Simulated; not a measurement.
Entries from a set of simulations; values are calculated unless marked as measured.

## Stack of 2H-NbSTe under TaSi2As4, upper layer turned by 180° in a perpendicular field

The cell holds 10 atoms: 1 Te, 1 Nb, 1 S, 4 As, 2 Si and 1 Ta. Its edges and angles: a = 3.585 Å, b = 3.585 Å, c = 34.716 Å, α = 90.0°, β = 90.0°, γ = 120.0°. Regions: layer 1: 2H-NbSTe, 3 atoms (1 Te, 1 Nb and 1 S); layer 2: TaSi2As4, 7 atoms (4 As, 2 Si and 1 Ta). Vacuum lies along c.

```xyz
10
Lattice="3.5854 0.0000 0.0000 -1.7927 3.1050 0.0000 0.0000 0.0000 34.7161" Properties=species:S:1:pos:R:3
Te    0.0000    2.0700    9.0000
Nb    0.0000    0.0000   10.9355
S     0.0000    2.0700   12.3032
As    0.0000    2.0700   15.6863
Si    0.0000    0.0000   16.8016
As    0.0000    0.0000   19.1467
Ta    0.0000    2.0700   20.7020
As    0.0000    0.0000   22.2606
Si    0.0000    0.0000   24.5989
As    0.0000    2.0700   25.7161
```

* method: plane-wave DFT, PBE-D3(BJ), built-in PAW (and 3 further levels or steps)
* program: unnamed code
* settings of one run: cutoff 420 eV, 18×18×1 k-mesh, Fermi-Dirac occupations, smearing width 0.05 eV, collinear spin, 2 layers, stack of 2H-NbSTe under TaSi2As4, upper layer turned by 180°, PAW set soft 2, starting moments 0 0.26 0.03 0 0 0 0.01 0 0 0 μB
* cost: 11 runs, 22 min in all on 4 threads of Intel Xeon Platinum 8488C (Sapphire Rapids), shared host (the runs of this entry)
* notes: The run is spin-polarised, with a total moment of 0.53 μB a cell (absolute 0.55). The program’s warnings: xc potential rough in thin density. There is no gap over 0.03 eV, with or without the field. For an open d or f shell that can be the fault of a semilocal functional without a Hubbard term. Spin-orbit coupling is left out, which matters for the bands of elements this heavy. The outer anions sit over the metal atoms, one of several polytypes of such layers and not the lowest for every compound.
* gap without field: none
* work function, upper face: 4.89 eV
* step between the vacuum levels: -0.103 eV
* equivalent conductor thickness, atoms held: 19.1 Å
* equivalent conductor thickness, atoms relaxed: 19.1 Å

The induced dipole equals that of a perfect conductor 19.08 Å thick, while the outer atoms lie 16.72 Å apart. The two faces differ: the vacuum level above lies 0.10 eV lower than the one below.

[Logs are printed without paths, hosts, clocks, repeated set-up lines and the standing remarks that a program may print on its own settings, such as how far it seeks lower states.]

[Hosts, paths, dates, database ids (printed as entryN), source tags and the programs' standing remarks are cut or masked in the printed files.]

[Maps of the electrostatic potential energy from the program leave out the sawtooth potential of an applied field or a dipole correction, so their vacuum need not be flat; planar profiles and work functions include it.]
